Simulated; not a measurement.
**A low-energy model for CuS (F-43m): bands, U and J**

How strongly is the local Coulomb interaction screened in CuS (F-43m)?

Main program and level: unnamed code; non-magnetic LDA, then constrained RPA, plane waves, PAW.

### Step 1. Starting point

It takes space group F-43m (No. 216, cubic). Conventional cell: a = 5.160 Å, b = 5.160 Å, c = 5.160 Å, α = 90.00°, β = 90.00°, γ = 90.00°. Nearest to Cu lie 4 S at 2.23 Å. S has 4 Cu at 2.23 Å nearest. Farther neighbours and most contacts between anions are not listed.

The cell and positions are those that the Materials Project relaxed with its own functionals (PBE, PBE+U or r2SCAN), kept fixed. The default PAW set here is soft_2. Its files were made with PBE.

### Step 2. LDA bands and orbital weights

This step: DFT, LDA, plane waves, PAW.

The input, input.yaml:

```yaml
crystal:
  lattice:
    - [-2.58003011, -2.58003011, 0.0]
    - [-2.58003011, 0.0, -2.58003011]
    - [0.0, -2.58003011, -2.58003011]
  atoms:
    - { symbol: Cu, position: [0.25, 0.25, 0.25] }
    - { symbol: S, position: [0.0, 0.0, 0.0] }
kpoints:
  mp_grid: { grid: [12, 12, 12] }
  band_path:
    path:
      - [[0.0, 0.0, 0.0], [-0.5, -0.5, 0.0], [-0.375, -0.375, 0.25]]
      - [[-0.375, 0.0, 0.375], [0.0, 0.0, 0.0], [0.0, 0.0, 0.5], [-0.5, -0.25, 0.25], [-0.5, -0.5, 0.0]]
    npoints: 10
hamiltonian:
  xc: lda
scf:
  occupations: { method: gaussian, width: 0.08 }
  n_extra_bands: 19
  max_iter: 150
output:
  eigenvalues: true
  forces: true
  stress: true
  fatbands: true
  write_density: true
  write_potential: true
  elf: true
  volumetric_format: npy
```

On the command line:

```
dft run input.yaml --threads 4 --pin off --max-ram 9216MiB --backend cpu --events-out ev --progress --plain --runs-dir out
```

Numbers of over 12 decimals in the logs are rounded to 6 here.

The log of the run:

```text
scf.n_extra_bands = 19 over 13 filled bands (N_el = 25.0): the run solves 32 bands
Engine: dft, aarch64-unknown-linux-gnu
Pseudopotentials: kind: paw
Pseudopotential: Cu, paw, valence charge 19, recommended cutoff 420 eV (normal), Cu.paw
Pseudopotential: S, paw, valence charge 6, recommended cutoff 420 eV (normal), S.paw
Functional definition: SPW92
  exchange = slater_x
  correlation = pw_c
Crystal: 2 atoms, lattice volume = 34.348 Å³
Basis set: ecut = 420 eV, 645 PW (Γ)
Bands: 32, of which v1, the nominal top of the filled ones, is band 13 counted from 1 (12 counted from 0)
Symmetry: 24 space group operations
Space group: F-43m (ITA 216), of the structure as read, at distance tolerance 3.3e-5 Å
k-points: 72 of 1728 (time reversal used)
Non-local potential: Cu, projectors of the file, l = 0: 3, l = 1: 2, l = 2: 3, l = 3: 1
Non-local potential: S, projectors of the file, l = 0: 2, l = 1: 2, l = 2: 2
PAW form: soft (Blöchl's): semilocal exchange-correlation on the pseudo side does not see the compensation charge
PAW frozen core: Cu, regenerated for the run's functional, and the local potential with it (the file was generated under x = pbe(κ = 0.804, μ = 0.219515), c = pbe(β = 0.066725))
PAW frozen core: S, regenerated for the run's functional, and the local potential with it (the file was generated under x = pbe(κ = 0.804, μ = 0.219515), c = pbe(β = 0.066725))
PAW one-centre angular grid: Cu, 590 points (default); XC on 64 Gauss nodes
PAW one-centre angular grid: S, 110 points (default); XC on 64 Gauss nodes
Initial density: superposition of atomic densities (neutral atoms: chi_scale 0, normalization atom), corrected by the library's trained network
Initial wavefunctions: pseudopotential atomic-orbital guess
Functional: x = slater, c = lda
SCF iter   1: F=—  HF=-7425.697869 eV  |F-HF|=—  |Δ(HF+E_count)|=         —  Δρ=1.14e-2  dr2=2.24e-2  ethr=1.77e-3  ⟨swp⟩=5.0  Hψ=10549  notcnv=0  defer=545
preconditioner: auto → LDOS  [metal: Δε(μ)=0.027 eV  Ē_g=23.270 eV  σ=0.080 eV  W_gap=0.19  n_scr=14 (ndim 8)  ℏωp=26.1 eV  f_vac=0.049  D(μ)=1.47/eV (n_scr^D=14)  β→1.0]
SCF iter   2: F=—  HF=-7425.704596 eV  |F-HF|=—  |Δ(HF+E_count)|=   6.73e-3  Δρ=1.63e-2  dr2=4.70e-2  ethr=8.95e-5  ⟨swp⟩=2.0  Hψ=4241  notcnv=0  defer=942
SCF iter   3: F=—  HF=-7425.690153 eV  |F-HF|=—  |Δ(HF+E_count)|=   1.44e-2  Δρ=1.09e-3  dr2=2.32e-4  ethr=8.95e-5  ⟨swp⟩=2.0  Hψ=2653  notcnv=0  defer=942
SCF iter   4: F=—  HF=-7425.690082 eV  |F-HF|=—  |Δ(HF+E_count)|=   7.07e-5  Δρ=1.34e-4  dr2=4.03e-6  ethr=9.26e-7  ⟨swp⟩=2.2  Hψ=2229  notcnv=0  defer=895
SCF iter   5: F=—  HF=-7425.690077 eV  |F-HF|=—  |Δ(HF+E_count)|=   4.92e-6  Δρ=1.22e-4  dr2=3.55e-6  ethr=1.61e-8  ⟨swp⟩=1.0  Hψ=1361  notcnv=0  defer=895
SCF iter   6: F=—  HF=-7425.690077 eV  |F-HF|=—  |Δ(HF+E_count)|=   5.82e-7  Δρ=5.57e-5  dr2=7.05e-7  ethr=1.42e-8  ⟨swp⟩=1.0  Hψ=1361  notcnv=0  defer=895
SCF iter   7: F=-7425.690076 eV  HF=-7425.690076 eV  |F-HF|=2.68e-10  |Δ(HF+E_count)|=   1.43e-7  Δρ=2.15e-6  dr2=6.30e-10  ethr=4.00e-10  ⟨swp⟩=11.4  Hψ=15405  notcnv=0
SCF 1 converged in 7 iterations: F = -7425.690076 eV  dr2 = 6.30e-10
  greatest PAW one-centre occupation: 1.000 electrons in one spin orbital (limit 2), on the Cu atom at site 0 (counted from 0), in its partial waves of l = 0
NSCF: frozen V_eff on 62 k-points
SCF converged after 7 iterations
Free energy (F): -7425.690076 eV
Harris-Foulkes:  -7425.690076 eV  (|F-HF|=2.68e-10)
Internal energy: -7425.685330 eV  (E = F + TS)
E sigma→0 (E₀):  -7425.687703 eV
Entropy (-TS):   -0.004747 eV (-2.373 meV/atom)
Fermi energy:    8.198195 eV
--- Per-component energies (eV) ---
  E_band       = -505.924838
  E_kinetic    = 406.085682
  E_local      = -5551.604461  (includes V_loc(G=0)·N_el)
  E_nonlocal   = 421.993914
  E_hartree    = 2436.838003
  E_xc         = -184.942724
  E_vxc        = -202.782471  (∫ρ·V_xc dr)
  E_paw        = -2159.832377  (= ΣΔE_a)
  E_vpaw       = -453.291839  (= ΣTr[D̂ρ^β])
  E_aug_tail   = 0.000225  (compensation charges beyond the density's cutoff)
  E_ewald      = -2794.826449
  E_core_change = 0.602858  (= ΣΔE_core)
  E_smearing   = -0.004747  (= −TS)
  E_closure    = -0.000000  (closes the sum)
  Σ components = -7425.690076   (vs F -7425.690076, Δ=0.00e0)
--- Forces (eV/Å), atoms counted from 1 ---
  atom   1  Cu     0.00000000    -0.00000000     0.00000000
  atom   2  S      0.00000000    -0.00000000     0.00000000
  max |Σ_I F_I| component: 8.90e-17 eV/Å
--- Stress (GPa, compression-positive) ---
       -5.169504       0.000000       0.000000
       -0.000000      -5.169504       0.000000
       -0.000000       0.000000      -5.169504
  P = ⅓ Tr σ = -5.1695 GPa (-51.695 kbar)
--- Band table (eV; the first three rows and the last of 72) ---
  k-point 0: bands = [... 9 lower, 5.5001, 9.4894, 9.4894, 9.4894, 11.5357, 15.3059, 15.3059, 15.3059, ... 15 higher]
  k-point 1: bands = [... 9 lower, 5.4955, 8.9704, 9.4012, 9.4012, 11.9676, 15.2591, 15.4486, 15.4486, ... 15 higher]
  k-point 2: bands = [... 9 lower, 5.4881, 8.0121, 9.1733, 9.1733, 12.5829, 15.3661, 15.7721, 15.7721, ... 15 higher]
  k-point 71: bands = [... 9 lower, 5.6307, 5.7649, 6.0488, 6.9587, 14.5326, 15.7791, 16.8993, 17.0613, ... 15 higher]
```

It took 3.4 s on 4 threads of Arm Neoverse V1, shared host; peak memory 0.38 GiB.

Reading the cycles: dr2 is the Hartree energy of the density residual (eV), the measure of convergence; HF is the Harris–Foulkes estimate of the energy, which meets the free energy F at convergence.

This step gave:

```
pressure : -5.170 GPa
```

Electronic bands along the path, in eV, zero at the Fermi level:

```
    point  band 10  band 11  band 12  band 13  band 14  band 15
        Γ    -2.70     1.29     1.29     1.29     3.34     7.11
  halfway    -2.60    -0.63    -0.24    -0.24     4.99     5.88
        X    -2.50    -2.28    -1.56    -1.56     4.03     5.12
  halfway    -2.54    -2.43    -1.66    -1.39     4.39     5.63
        U    -2.63    -2.33    -1.79    -0.98     4.90     7.04
jump to K    -2.63    -2.33    -1.79    -0.98     4.90     7.04
  halfway    -2.63    -1.22    -0.70     0.66     5.82     7.27
        Γ    -2.70     1.29     1.29     1.29     3.34     7.11
  halfway    -2.71    -1.13     0.68     0.68     4.63     7.78
        L    -2.63    -2.49     0.12     0.12     4.49     7.66
  halfway    -2.65    -2.38    -1.17    -0.50     6.14     6.50
        W    -2.57    -2.43    -2.15    -1.24     6.33     7.58
  halfway    -2.67    -2.42    -1.84    -1.35     4.92     5.97
        X    -2.50    -2.28    -1.56    -1.56     4.03     5.12
```

Of the projections kept (Cu 3d, S 3p), the largest for each band there; the rest of the weight can lie on other orbitals:

```
point     band 10     band 11     band 12     band 13     band 14    band 15
    Γ  Cu 3d 1.00   S 3p 0.69   S 3p 0.69   S 3p 0.69           -          -
    X  Cu 3d 1.00  Cu 3d 0.79  Cu 3d 0.49  Cu 3d 0.49  Cu 3d 0.02  S 3p 0.17
    U  Cu 3d 0.99  Cu 3d 0.89  Cu 3d 0.71   S 3p 0.54   S 3p 0.05  S 3p 0.16
    K  Cu 3d 0.99  Cu 3d 0.89  Cu 3d 0.71   S 3p 0.54   S 3p 0.05  S 3p 0.16
    Γ  Cu 3d 1.00   S 3p 0.69   S 3p 0.69   S 3p 0.69           -          -
    L  Cu 3d 1.00  Cu 3d 0.93   S 3p 0.65   S 3p 0.65   S 3p 0.12  S 3p 0.02
```

The electronic bands as a text plot (rows in eV, shown from -5.8 to 5.1 only):

```
    4.9 |   *  *     *   **       **               *
    4.4 |       **     **                 *********           *
    4.0 |  *      *****             *    *                     **
    3.5 |**                          ****
    3.1 |
    2.6 |
    2.2 |
    1.7 |
    1.3 |**                       ********
    0.8 |  **                   **  **   ****
    0.4 |   ***                *  ***        ****
   -0.1 |    ***            ***  ***      *      *****
   -0.5 |      **          *    **         *        * **
   -1.0 |       **       **    **           *        ** **
   -1.5 |        ********    ***             *         *  *******
   -1.9 |         **    *******               *         ** ****
   -2.4 |       ************                   ******************
   -2.8 |********************************************************
   -3.3 |
   -3.7 |        ***********                           **********
   -4.2 |********       *** ***************************     **
   -4.6 |  ****            ****  ****    ***          ******
   -5.1 |      **         *******           **         *** **
   -5.5 |        *********                    *********      ****
         Γ           X  U|K            Γ         L        W     X
```

Electrostatic potential energy in the ac plane of a cell with a along [110], b along [-110] and c along [001] of the cube at fractional y = 0.000, with atoms of Cu and S within 0.2 Å of it. With pseudopotentials it is smooth inside the atoms' cores, unlike the true potential.

Ten even steps from '_' (-43 eV) to '@' (13 eV), each cell a mean:
```
--::**%%%%%%%%%%==::--::**%%%%%%%%%%==::
--++##**==--++##**==--++##**==--++##**==
%%%%%%--____..**%%%%%%%%%%--____..**%%%%
@@@@%%::______**@@@@@@@@%%::______**@@@@
@@@@%%++..__--##@@@@@@@@%%++..__--##@@@@
@@@@@@%%**++##@@@@@@@@@@@@%%**++##@@@@@@
@@@@@@@@@@@@@@@@@@@@@@@@@@@@@@@@@@@@@@@@
@@@@@@@@@@@@@@@@@@@@@@@@@@@@@@@@@@@@@@@@
@@@@@@@@@@@@@@@@@@@@@@@@@@@@@@@@@@@@@@@@
@@@@@@@@@@@@@@@@@@@@@@@@@@@@@@@@@@@@@@@@
@@@@@@@@@@@@@@@@@@@@@@@@@@@@@@@@@@@@@@@@
**##@@@@@@@@@@@@%%****##@@@@@@@@@@@@%%**
::--##@@@@@@@@%%++::::--##@@@@@@@@%%++::
--::**@@@@@@@@%%------::**@@@@@@@@%%----
```
Columns run along a (7.3 Å; values clipped at the 3rd and 97th percentile), rows up along c (5.2 Å), edges of the conventional cell, whose origin can differ from the input's. Atoms in or near the plane, at fractional coordinates: Cu at (0.75, 0.75), Cu at (0.25, 0.75), S at (0.50, 0.00), S at (0.00, 0.00).

ELF in the ac plane of a cell with a along [110], b along [-110] and c along [001] of the cube at fractional y = 0.000, with atoms of Cu and S within 0.2 Å of it. It is the smooth field of the valence electrons, not physical close to the nuclei.

Ten even steps from '_' (0.02) to '@' (0.83), each cell a mean:
```
--%%@@++::..--##@@++--%%@@++::..--##@@++
@@@@##::::::::==@@@@@@@@##::::::::==@@@@
@@##--::++##--::++%%@@##--::++##--::++%%
++--::--##@@==::::==++--::--##@@==::::==
......::====::............::====::......
____....::::......______....::::......__
______..........__________..........____
________....________________....________
________________________________________
::..____________..::::..____________..::
##++--..______::==**##++--..______::==**
@@%%**--____..++%%@@@@%%**--____..++%%@@
**%%%%++....--##@@##**%%%%++....--##@@##
..**@@**::..==%%%%--..**@@**::..==%%%%--
```
Columns run along a (7.3 Å), rows up along c (5.2 Å), edges of the conventional cell, whose origin can differ from the input's. Atoms in or near the plane, at fractional coordinates: Cu at (0.75, 0.75), Cu at (0.25, 0.75), S at (0.50, 0.00), S at (0.00, 0.00).

[end of part 1 of 2]

[Paths, hosts, dates, memory and timing lines, banners, echoed tables and standing remarks are left out of the program output.]

[Logs are printed without paths, hosts, clocks, repeated set-up lines and the standing remarks that a program may print on its own settings, such as how far it seeks lower states.]

[Runs of the session that timed out or met a known fault of the program may be left out.]

[Hosts, paths, dates, database ids (printed as entryN), source tags and the programs' standing remarks are cut or masked in the printed files.]
